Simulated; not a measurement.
# 2H-VSe2 monolayer in a perpendicular field, part 2 of 2

What dipole does a perpendicular field induce in the 2H-VSe2 monolayer, and does the gap follow? A positive field points along +c.

Plane-wave DFT, PBE-D3(BJ), built-in PAW (set soft_1); PAW set soft_1.

So far. Step 2 (Relaxation): The lattice constant a goes from 3.330 to 3.294 Å.

### Step 3. Atoms held, field 0

A sawtooth potential applies the field, turning back in the middle of the vacuum. With the dipole correction the typed value is the field outside the slab. The induced dipole is small, so the SCF threshold is tight.

The cell differs from the one that the last finished run ended in (c 37.992 → 21.205 Å).

The input, input.yaml:

```yaml
crystal:
  lattice:
    - [3.2941238272, 0.0, 0.0]
    - [-1.6470619136, 2.8527949176, 0.0]
    - [0.0, 0.0, 21.2048737561]
  atoms:
    - { symbol: Se, position: [0.3333333333, 0.6666666667, 0.4244307277], spin: -0.04 }
    - { symbol: V, position: [0.0, 0.0, 0.5], spin: 0.88 }
    - { symbol: Se, position: [0.3333333333, 0.6666666667, 0.5755692723], spin: -0.04 }
magnetization:
  spin_polarized: true
kpoints:
  mp_grid: { grid: [18, 18, 1] }
  band_path:
    path: [[0, 0, 0], [0.5, 0, 0], [0.33333333, 0.33333333, 0], [0, 0, 0]]
    npoints: 16
hamiltonian:
  xc: pbe
  dispersion: d3bj
  pseudopotentials: { kind: paw, paw: { folder: soft_1 } }
scf:
  occupations: { method: fermi_dirac, width: 0.02585 }
  convergence: { dr2_threshold: 1.0e-10 }
efield:
  axis: 3
  dipole_correction: true
  ramp_position: 0.97
  ramp_width: 0.06
  amplitude: 0
output:
  dos: { projected: true, e_range: [-6, 5] }
  write_potential: true
  write_density: true
  volumetric_format: npy
  elf: true
```

Started as:

```bash
$ dft run input.yaml --threads 2 --pin off --max-ram 3072MiB --backend cpu --events-out ev --progress --plain --runs-dir out
```

Numbers of over 12 decimals in the logs are rounded to 6 here.

What it wrote:

```text
[...]
Crystal: 3 atoms, lattice volume = 199.272 Å³
Basis set: ecut = 420 eV, 3983 PW (Γ)
Bands: 28, of which v1, the nominal top of the filled ones, is band 23 counted from 1 (22 counted from 0)
Symmetry: 6 space group operations
k-points: 37 of 324 (time reversal used)
[...]
Starting moments: Σ|m| = 0.96 μB on 3 of 3 sites
[...]
SCF iter   1: F=—  HF=-13853.148166 eV  |F-HF|=—  |Δ(HF+E_count)|=         —  Δρ=1.49e-2 (↑1.49e-2 ↓9.95e-3)  dr2=1.51e0  dr2_m=9.97e-2  M=0.491 μB ∫|m|=0.565 μB  β_m=0.78  ethr=3.10e-3  p=0.000 e·Å  D=1.04e-14 V/Å  ΔV_dip=-0.00 eV  dr2_dipole=7.52e-13  V_vac-E_F(+/−)=6.17/6.17 eV  ⟨swp⟩=9.6  Hψ=10442  notcnv=0
[...]
efield: sawtooth ramp at fractional position 0.9700 (set: `efield.ramp_position`, or a place that a band, a saddle search or an elastic batch's reference lends), width 0.0600; the density the first Hamiltonian is built on has a dipole p = 0.000 e·Å; the dipole correction subtracts the counter field D = 1.04e-14 V/Å, which shifts the + side's vacuum level by -0.00 eV against the − side's; the planar-averaged density in the ramp window peaks in size at 8.5e-7 e/Å³
[...]
SCF iter   2: F=—  HF=-13853.190494 eV  |F-HF|=—  |Δ(HF+E_count)|=   4.23e-2  Δρ=6.42e-3 (↑6.42e-3 ↓5.97e-3)  dr2=3.11e-1  dr2_m=3.69e-3  M=0.539 μB ∫|m|=0.591 μB  β_m=0.40  ethr=3.10e-3  p=0.000 e·Å  D=2.70e-5 V/Å  ΔV_dip=-0.00 eV  dr2_dipole=3.12e-8  V_vac-E_F(+/−)=5.54/5.54 eV  ⟨swp⟩=2.0  Hψ=3328  notcnv=0  defer=74
density mixer auto → msr1: a metal under ldos (density of states about μ 1.09 of a free-electron gas's, 14 screened modes)
SCF iter   3: F=—  HF=-13853.544318 eV  |F-HF|=—  |Δ(HF+E_count)|=   3.54e-1  Δρ=7.07e-3 (↑5.94e-3 ↓7.07e-3)  dr2=3.60e-2  dr2_m=6.60e-2  M=0.794 μB ∫|m|=0.872 μB  β_m=0.70  ethr=6.90e-4  p=0.000 e·Å  D=1.15e-5 V/Å  ΔV_dip=-0.00 eV  dr2_dipole=4.62e-9  V_vac-E_F(+/−)=5.21/5.21 eV  ⟨swp⟩=2.1  Hψ=2901  notcnv=0  defer=74
[...]
SCF iter  14: F=-13853.687844 eV  HF=-13853.687844 eV  |F-HF|=2.36e-11  |Δ(HF+E_count)|=  2.73e-11  Δρ=2.26e-8 (↑2.26e-8 ↓1.86e-8)  dr2=3.13e-12  dr2_m=5.88e-13  M=0.997 μB ∫|m|=1.265 μB  ethr=1.00e-12  p=0.000 e·Å  D=1.65e-8 V/Å  ΔV_dip=-0.00 eV  dr2_dipole=1.79e-14  V_vac-E_F(+/−)=5.40/5.40 eV  ⟨swp⟩=9.9  Hψ=6957  notcnv=0
SCF 1 converged in 14 iterations: F = -13853.687844 eV  dr2 = 3.13e-12
[...]
NSCF: frozen V_eff on 49 k-points
efield: sawtooth ramp at fractional position 0.9700 (kept from the solve that this one continues, or follows in the run), width 0.0600; the density the first Hamiltonian is built on has a dipole p = 0.000 e·Å; the dipole correction subtracts the counter field D = 1.65e-8 V/Å, which shifts the + side's vacuum level by -0.00 eV against the − side's; the planar-averaged density in the ramp window peaks in size at 1.3e-6 e/Å³
SCF converged after 14 iterations
Magnetization: 0.9972 μB (22.9986 up, 22.0014 down)
Absolute magnetization: 1.2630 μB (∫|ρ↑−ρ↓|, with the PAW one-centre terms)
[...]
Per-site moments (μB) at R_I (Å): [(-0.045580, 1.025864), (0.893714, 1.025864), (-0.045580, 1.025864)]
Free energy (F): -13853.687844 eV
[...]
Internal energy: -13853.687521 eV  (E = F + TS)
E sigma→0 (E₀):  -13853.687683 eV
Entropy (-TS):   -0.000323 eV (-0.108 meV/atom)
Fermi energy:    -0.731745 eV
Dipole field:    D = 0.000000 V/Å  (p = 0.000000 e·Å, saw-weighted, corrected)
Work function:   Φ+ = 5.4045 eV   Φ− = 5.4045 eV
Levels:          The Fermi level and band energies are counted from a zero that moves with the ramp; work functions are not
[...]
--- Band table (eV; the first three rows and the last of 74) ---
  k-point 0 ↑: bands = [... 19 lower, -2.3474, -1.4729, -1.4729, -0.8975, 2.0105, 2.0105, 2.0805, 2.0805, ... 1 higher]
  k-point 1 ↑: bands = [... 19 lower, -2.4024, -1.5294, -1.4680, -0.9093, 1.8373, 1.8636, 2.0055, 2.0419, ... 1 higher]
  k-point 2 ↑: bands = [... 19 lower, -2.3363, -1.6835, -1.4984, -0.9549, 1.4122, 1.4827, 1.8019, 2.1234, ... 1 higher]
  k-point 36 ↓: bands = [... 19 lower, -3.7882, -3.7654, -2.0578, 0.1268, 1.1979, 1.7045, 2.0121, 2.9447, ... 1 higher]
```

The job ended after 43 s (2 threads of Arm Neoverse V1, shared host; peak memory 0.7 GiB; 84 s of CPU time).

The column dr2 measures how far the density is from self-consistency, as an energy; F and HF (Harris–Foulkes) agree once it is small.

This step gave:

```yaml
energy_at_zero_smearing: -13853.6877 eV
total_moment: 0.9972 μB
site_moments: -0.04558, 0.8937, -0.04558 μB
dipole_along_the_normal: 2.17e-7 e·Å
gap_along_the_path: 0.1318 eV
ionisation_energy_upper_face: 5.454 eV
electron_affinity_upper_face: 5.322 eV
gap_the_smaller_of_path_and_mesh: 0.1318 eV
```

Running mean over a fixed 2.5 Å (it still follows the layers) of the planar mean; the ramp of the sawtooth is left out. Table of electron's electrostatic potential energy less the Fermi level by z:

z (Å), electron's electrostatic potential energy less the Fermi level (eV) and a bar from the least value:
```
     2.95       5.40 ##############################
     3.39       5.40 ##############################
     3.83       5.40 ##############################
     4.12       5.40 ##############################
     4.56       5.40 ##############################
     5.01       5.40 ##############################
     5.45       5.40 ##############################
     5.89       5.38 ##############################
     6.18       5.34 ##############################
     6.63       5.15 #############################
     7.07       4.45 ############################
     7.51       3.04 ########################
     7.95       1.57 #####################
     8.39      -0.11 #################
     8.69      -1.30 ##############
     9.13      -3.52 ########
     9.57      -5.62 ###
    10.01      -6.61 #
    10.46      -6.95 
    10.75      -6.95 
    11.19      -6.61 #
    11.63      -5.62 ###
    12.07      -3.52 ########
    12.52      -1.30 ##############
    12.81      -0.11 #################
    13.25       1.57 #####################
    13.69       3.04 ########################
    14.14       4.45 ############################
    14.58       5.15 #############################
    15.02       5.34 ##############################
    15.31       5.38 ##############################
    15.76       5.40 ##############################
    16.20       5.40 ##############################
    16.64       5.40 ##############################
    17.08       5.40 ##############################
    17.38       5.40 ##############################
    17.82       5.40 ##############################
    18.26       5.40 ##############################
```

The density of states has structure finer than the step of the table below, so its rows give means over 0.25 eV, whole bins alone (the curve runs from -6 to 2.08 eV). Peaks (eV: height): total -4.350: 4.34, -3.490: 5.09, -3.220: 5.56, -1.400: 7.27, -1.260: 7.76, 1.250: 9.30, 2.020: 7.03; up -4.350: 2.78, -3.490: 3.73, -3.220: 2.86, -1.400: 6.34, -0.730: 2.33, -0.540: 3.02, 1.250: 9.30; down -4.240: 2.36, -3.220: 2.70, -1.920: 1.79, -1.260: 5.33, -1.070: 3.01, 0.400: 3.05, 2.020: 5.73.

Density of states against energy, zero at the Fermi level of the run, which the smearing sets inside the gap; means over each step; values in states/eV a cell:

| energy (eV) | total | up | down |
| --- | --- | --- | --- |
| -5.75 | 0 | 0 | 0 |
| -5.50 | 0.428 | 0.334 | 0.0941 |
| -5.25 | 0.969 | 0.538 | 0.431 |
| -5.00 | 1.39 | 0.833 | 0.561 |
| -4.75 | 1.95 | 1.01 | 0.934 |
| -4.50 | 2.64 | 1.37 | 1.27 |
| -4.25 | 3.20 | 1.31 | 1.89 |
| -4.00 | 1.24 | 0.576 | 0.662 |
| -3.75 | 1.89 | 1.24 | 0.649 |
| -3.50 | 3.74 | 2.33 | 1.41 |
| -3.25 | 2.51 | 0.744 | 1.77 |
| -3.00 | 1.54 | 0.819 | 0.724 |
| -2.75 | 1.79 | 0.950 | 0.839 |
| -2.50 | 2.06 | 1.14 | 0.923 |
| -2.25 | 2.50 | 1.41 | 1.09 |
| -2.00 | 2.74 | 1.31 | 1.43 |
| -1.75 | 2.35 | 1.15 | 1.20 |
| -1.50 | 3.41 | 2.56 | 0.853 |
| -1.25 | 5.00 | 2.32 | 2.68 |
| -1.00 | 3.80 | 1.37 | 2.43 |
| -0.75 | 2.68 | 1.35 | 1.34 |
| -0.50 | 2.41 | 2.00 | 0.410 |
| -0.25 | 1.33 | 1.33 | 0 |
| 0.00 | 0.197 | 0.107 | 0.0893 |
| 0.25 | 1.24 | 0 | 1.24 |
| 0.50 | 1.70 | 0 | 1.70 |
| 0.75 | 1.26 | 0.283 | 0.981 |
| 1.00 | 1.29 | 1.26 | 0.0275 |
| 1.25 | 3.32 | 3.32 | 0 |
| 1.50 | 1.39 | 1.39 | 0 |
| 1.75 | 1.03 | 1.03 | 0 |

Projected DOS per atom over height of the atomic layer and energy from the Fermi level. Layers: Se V Se from below.

Ten even steps from '0' (0.00 states/eV) to '9' (2.24 states/eV), each cell a mean:
```
191
030
191
040
060
010
050
252
646
666
333
343
323
313
424
424
212
535
313
212
000
000
```
Columns: height of the atomic layer (Å) from 9 to 12.2; rows upwards: energy from the Fermi level (eV) from -5.96 to 2.05.

Projected DOS per atom, spin up over height of the atomic layer and energy from the Fermi level. Layers: Se V Se from below.

Values in states/eV, 22 rows by 3 columns, each cell a mean:
```
0.29 0.79 0.29
0.22 0.87 0.22
0.28 2.05 0.28
0.02 0.45 0.02
0.00 0.00 0.00
0.00 0.05 0.00
0.14 1.15 0.14
0.31 1.04 0.31
0.51 0.44 0.51
0.81 0.96 0.81
0.33 0.49 0.33
0.40 0.60 0.40
0.36 0.39 0.36
0.34 0.21 0.34
0.30 0.21 0.30
0.68 0.42 0.68
0.30 0.15 0.30
0.60 0.36 0.60
0.38 0.23 0.38
0.28 0.16 0.28
0.14 0.07 0.14
0.00 0.00 0.00
```
Columns: height of the atomic layer (Å) from 9 to 12.2; rows upwards: energy from the Fermi level (eV) from -5.96 to 2.05.

Projected DOS per atom, spin down over height of the atomic layer and energy from the Fermi level. Layers: Se V Se from below.

Ten even steps from '_' (0.00 states/eV) to '@' (1.45 states/eV), each cell a mean:
```
__@@__
______
______
__==__
__@@__
__::__
______
::..::
**==**
==--==
::::::
::::::
::..::
::..::
==::==
--..--
::__::
==::==
::..::
..__..
______
______
```
Columns: height of the atomic layer (Å) from 9 to 12.2; rows upwards: energy from the Fermi level (eV) from -5.96 to 2.05.

Deep bands are left out, so band numbers here count from the lowest band kept and differ from the log's. Electronic bands along the path, in eV, zero at the Fermi level of the run, which the smearing sets inside the gap; # counts the bands kept:

```
  point  up #5  up #6  up #7  up #8  down #4  down #5  down #6  down #7
      Γ  -0.74  -0.74  -0.17   2.74    -1.14    -0.41    -0.41     0.87
halfway  -1.24  -1.18  -0.58   1.36    -1.28    -1.16    -0.84     0.40
      M  -1.41  -0.76  -0.69   1.00    -1.91    -1.28    -0.63     0.11
halfway  -2.36  -1.42  -0.26   0.93    -2.47    -2.22    -1.28     0.59
      K  -3.06  -1.50  -0.05   0.70    -3.06    -3.03    -1.33     0.86
halfway  -1.61  -0.89  -0.55   1.25    -2.06    -1.32    -0.84     0.41
      Γ  -0.74  -0.74  -0.17   2.74    -1.14    -0.41    -0.41     0.87
```

Spin density in the ca plane at fractional y = 0.667, with atoms of Se within 0.2 Å of it.

Values in units of 1e-2 e/Å³, 5 rows by 16 columns, each cell a mean:
```
 0.0  0.0  0.0  0.0  0.0  0.0 -0.1  0.1  4.1  4.1  0.1 -0.1  0.0  0.0  0.0  0.0
 0.0  0.0  0.0  0.0  0.0  0.0 -0.2 -0.5  2.6  2.6 -0.5 -0.2  0.0  0.0  0.0  0.0
 0.0  0.0  0.0  0.0  0.0  0.0  0.1 -1.0 -0.2 -0.2 -1.0  0.1  0.0  0.0  0.0  0.0
 0.0  0.0  0.0  0.0  0.0  0.1  0.4 -0.3 -0.7 -0.7 -0.3  0.4  0.1  0.0  0.0  0.0
 0.0  0.0  0.0  0.0  0.0  0.0 -0.2 -1.0  1.4  1.4 -1.0 -0.2  0.0  0.0  0.0  0.0
```
Columns run along c (16.0 Å, from fractional 0.08 to 0.84 of the cell), rows up along a (3.3 Å). Atoms in or near the plane, at fractional coordinates: Se at (0.42, 0.33), Se at (0.58, 0.33).

Electrostatic potential energy in the ca plane at fractional y = 0.667, with atoms of Se within 0.2 Å of it. With pseudopotentials it is smooth inside the atoms' cores, unlike the true potential.

Values in eV, 5 rows by 16 columns, each cell a mean:
```
  5   5   5   5   5   4   3   1  -7  -7   1   3   4   5   5   5
  5   5   5   5   5   4   1  -5  -4  -4  -5   1   4   5   5   5
  5   5   5   5   5   4  -8 -10  -6  -6 -10  -8   4   5   5   5
  5   5   5   5   5   4  -9  -3  -7  -7  -3  -9   4   5   5   5
  5   5   5   5   5   4  -2 -12  -4  -4 -12  -2   4   5   5   5
```
Columns run along c (16.0 Å, from fractional 0.08 to 0.84 of the cell; values clipped at the 3rd and 97th percentile), rows up along a (3.3 Å). Atoms in or near the plane, at fractional coordinates: Se at (0.42, 0.33), Se at (0.58, 0.33).

ELF in the ca plane at fractional y = 0.667, with atoms of Se within 0.2 Å of it. It is the smooth field of the valence electrons, not physical close to the nuclei.

Ten even steps from '0' (0.00) to '9' (0.89), each cell a mean:
```
00000000000000000123442111134432100000000000
00000000000000000012221111122211000000000000
00000000000000012456664111356665310000000000
00000000000000247888887412688888853100000000
00000000000002479996568523775589985310000000
00000000000002589984147524762269996410000000
00000000000002579995257524773379986310000000
00000000000001368998788523787789974200000000
00000000000000124678886311478877631000000000
```
Columns run along c (16.0 Å, from fractional 0.08 to 0.84 of the cell), rows up along a (3.3 Å). Atoms in or near the plane, at fractional coordinates: Se at (0.42, 0.33), Se at (0.58, 0.33).

The gap is 0.13 eV, with the valence edge 5.45 eV and the conduction edge 5.32 eV under the upper vacuum level.

### Step 4. Single point, field 0.1 V/Å

input.yaml, as its differences from that of step 3:

```diff
@@ -26,7 +26,6 @@
   dipole_correction: true
-  ramp_position: 0.97
-  ramp_width: 0.06
-  amplitude: 0
+  ramp_position: 0.9293
+  ramp_width: 0.1415
+  amplitude: 0.1
 output:
-  dos: { projected: true, e_range: [-6, 5] }
   write_potential: true
@@ -34,2 +33 @@
   volumetric_format: npy
-  elf: true
```

What it wrote:

```text
[...]
Crystal: 3 atoms, lattice volume = 199.272 Å³
Basis set: ecut = 420 eV, 3983 PW (Γ)
Bands: 28, of which v1, the nominal top of the filled ones, is band 23 counted from 1 (22 counted from 0)
Symmetry: 6 space group operations
k-points: 37 of 324 (time reversal used)
[...]
Starting moments: Σ|m| = 0.96 μB on 3 of 3 sites
[...]
k-point 1 ↑: bands = [... 19 lower, -2.4030, -1.5299, -1.4685, -0.9098, 1.8358, 1.8640, 2.0044, 2.0419, ... 1 higher]
  k-point 2 ↑: bands = [... 19 lower, -2.3369, -1.6841, -1.4990, -0.9553, 1.4110, 1.4826, 1.8013, 2.1229, ... 1 higher]
  k-point 36 ↓: bands = [... 19 lower, -3.7888, -3.7659, -2.0583, 0.1262, 1.1974, 1.7039, 2.0116, 2.9442, ... 1 higher]
[key lines of the parts left out:]
SCF converged after 14 iterations
Magnetization: 0.9972 μB (22.9986 up, 22.0014 down)
Free energy (F): -13853.689280 eV
Fermi energy:    -0.732268 eV
Dipole field:    D = 0.026083 V/Å  (p = 0.028723 e·Å, saw-weighted, corrected)
```

The job ended after 45 s (2 threads; peak memory 0.71 GiB; 86 s of CPU time).

The dipole is 0.0287 e·Å, and the gap 0.132 eV.

### Step 5. Single point, field -0.1 V/Å

input.yaml, as its differences from that of step 4:

```diff
@@ -28,3 +28,3 @@
   ramp_width: 0.1415
-  amplitude: 0.1
+  amplitude: -0.1
 output:
```

What it wrote:

```text
[...]
Crystal: 3 atoms, lattice volume = 199.272 Å³
Basis set: ecut = 420 eV, 3983 PW (Γ)
Bands: 28, of which v1, the nominal top of the filled ones, is band 23 counted from 1 (22 counted from 0)
Symmetry: 6 space group operations
k-points: 37 of 324 (time reversal used)
[...]
Starting moments: Σ|m| = 0.96 μB on 3 of 3 sites
[...]
k-point 1 ↑: bands = [... 19 lower, -2.4029, -1.5298, -1.4684, -0.9096, 1.8359, 1.8641, 2.0046, 2.0421, ... 1 higher]
  k-point 2 ↑: bands = [... 19 lower, -2.3367, -1.6839, -1.4989, -0.9551, 1.4112, 1.4828, 1.8014, 2.1231, ... 1 higher]
  k-point 36 ↓: bands = [... 19 lower, -3.7887, -3.7658, -2.0581, 0.1264, 1.1975, 1.7041, 2.0117, 2.9444, ... 1 higher]
[key lines of the parts left out:]
SCF converged after 14 iterations
Magnetization: 0.9972 μB (22.9986 up, 22.0014 down)
Free energy (F): -13853.689280 eV
Fermi energy:    -0.732111 eV
Dipole field:    D = -0.026083 V/Å  (p = -0.028723 e·Å, saw-weighted, corrected)
```

Wall time 41 s (2 threads); peak memory 0.72 GiB; 82 s of CPU time.

The dipole is -0.0287 e·Å, and the gap 0.132 eV.

### Step 6. Response, atoms held

This step: plane-wave DFT, PBE-D3(BJ), built-in PAW (set soft_1); response to a field along the normal, atoms held; PAW set soft_1.

The dipoles give the slope, and the difference of two potentials shows where the field is screened.

Numbers from this step:

```yaml
equivalent_conductor_thickness_p_eps_0ae: 5.531 Å
distance_between_the_outer_atoms: 3.205 Å
```

Dipole of the cell against applied field:

| applied field (V/Å) | dipole of the cell (e·Å) |
| --- | --- |
| -0.1000 | -0.0287 |
| 0.0000 | 2.2e-7 |
| 0.1000 | 0.0287 |

The total moment stays at 0.997 μB for applied field from -0.1 to 0.1 V/Å.

Local field over the applied field, running mean. From the potentials at -0.1 and 0.1 V/Å; running mean over 2.5 Å. Table of local field over applied field by z:

| z (Å) | local field over applied field |
| --- | --- |
| 4.12 | 0.999 |
| 4.42 | 0.999 |
| 4.86 | 0.996 |
| 5.15 | 0.993 |
| 5.60 | 0.982 |
| 5.89 | 0.968 |
| 6.18 | 0.943 |
| 6.63 | 0.875 |
| 6.92 | 0.803 |
| 7.22 | 0.712 |
| 7.66 | 0.560 |
| 7.95 | 0.455 |
| 8.39 | 0.299 |
| 8.69 | 0.204 |
| 8.98 | 0.130 |
| 9.42 | 0.0664 |
| 9.72 | 0.0485 |
| 10.01 | 0.0364 |
| 10.46 | 0.0219 |
| 10.75 | 0.0219 |
| 11.19 | 0.0364 |
| 11.49 | 0.0485 |
| 11.78 | 0.0664 |
| 12.22 | 0.130 |
| 12.52 | 0.204 |
| 12.81 | 0.299 |
| 13.25 | 0.455 |
| 13.55 | 0.560 |
| 13.99 | 0.712 |
| 14.28 | 0.803 |
| 14.58 | 0.875 |
| 15.02 | 0.943 |
| 15.31 | 0.968 |
| 15.61 | 0.982 |
| 16.05 | 0.993 |
| 16.35 | 0.996 |
| 16.79 | 0.999 |
| 17.08 | 0.999 |

Electrons, planar mean, per unit field. Table of induced electron density by z:

z (Å), induced electron density (e/Å³ per V/Å) and a bar from the least value:
```
      4.5    0.00001 ##############
      5.0    0.00002 ##############
      5.5    0.00007 ###############
      6.0    0.00019 ###############
      6.5    0.00051 #################
      7.0    0.00129 ####################
      7.5    0.00273 ##########################
      8.0    0.00362 ##############################
      8.5    0.00150 #####################
      9.0    0.00074 ##################
      9.5    0.00069 #################
     10.0   -0.00096 ##########
     10.5   -0.00025 #############
     11.0    0.00094 ##################
     11.5   -0.00003 ##############
     12.0   -0.00080 ###########
     12.5   -0.00085 ###########
     13.0   -0.00306 #
     13.5   -0.00333 
     14.0   -0.00180 #######
     14.5   -0.00076 ###########
     15.0   -0.00029 #############
     15.5   -0.00010 ##############
     16.0   -0.00003 ##############
     16.5   -0.00001 ##############
     17.0    0.00000 ##############
```

By hand: between -0.1 and 0.1 V/Å the dipole changes by 0.05745 e·Å, a slope of 0.2872 e·Å²/V. A perfect conductor of thickness t has p = ε₀AEt, so t = 180.95 × 0.2872 / 9.397 = 5.53 Å (e/ε₀ = 180.95 V·Å, A in Å²).

The induced dipole is that of a conductor 5.53 Å thick.

### Step 7. Outcome

```json
{
 "gap without field": "0.132 eV",
 "ionisation energy, upper face": "5.45 eV",
 "electron affinity, upper face": "5.32 eV",
 "equivalent conductor thickness, atoms held": "5.53 Å"
}
```

What this shows: The induced dipole equals that of a perfect conductor 5.53 Å thick, while the outer atoms lie 3.20 Å apart; an out-of-plane ε follows only once a thickness t is chosen, by 1 − 1/ε = 5.53 Å / t. The gap stays within 0.01 eV of 0.13 eV over the fields run, up to 0.1 V/Å in size. Semilocal functionals give gaps that are too small, and excitons are not included. The magnetic order is the one reached from the typed start; other orders were not compared. Spin-orbit coupling is left out.

[Logs are printed without paths, hosts, clocks, repeated set-up lines and the standing remarks that a program may print on its own settings, such as how far it seeks lower states.]

[Hosts, paths, dates, database ids (printed as entryN), source tags and the programs' standing remarks are cut or masked in the printed files.]

[Maps of the electrostatic potential energy from the program leave out the sawtooth potential of an applied field or a dipole correction, so their vacuum need not be flat; planar profiles and work functions include it.]
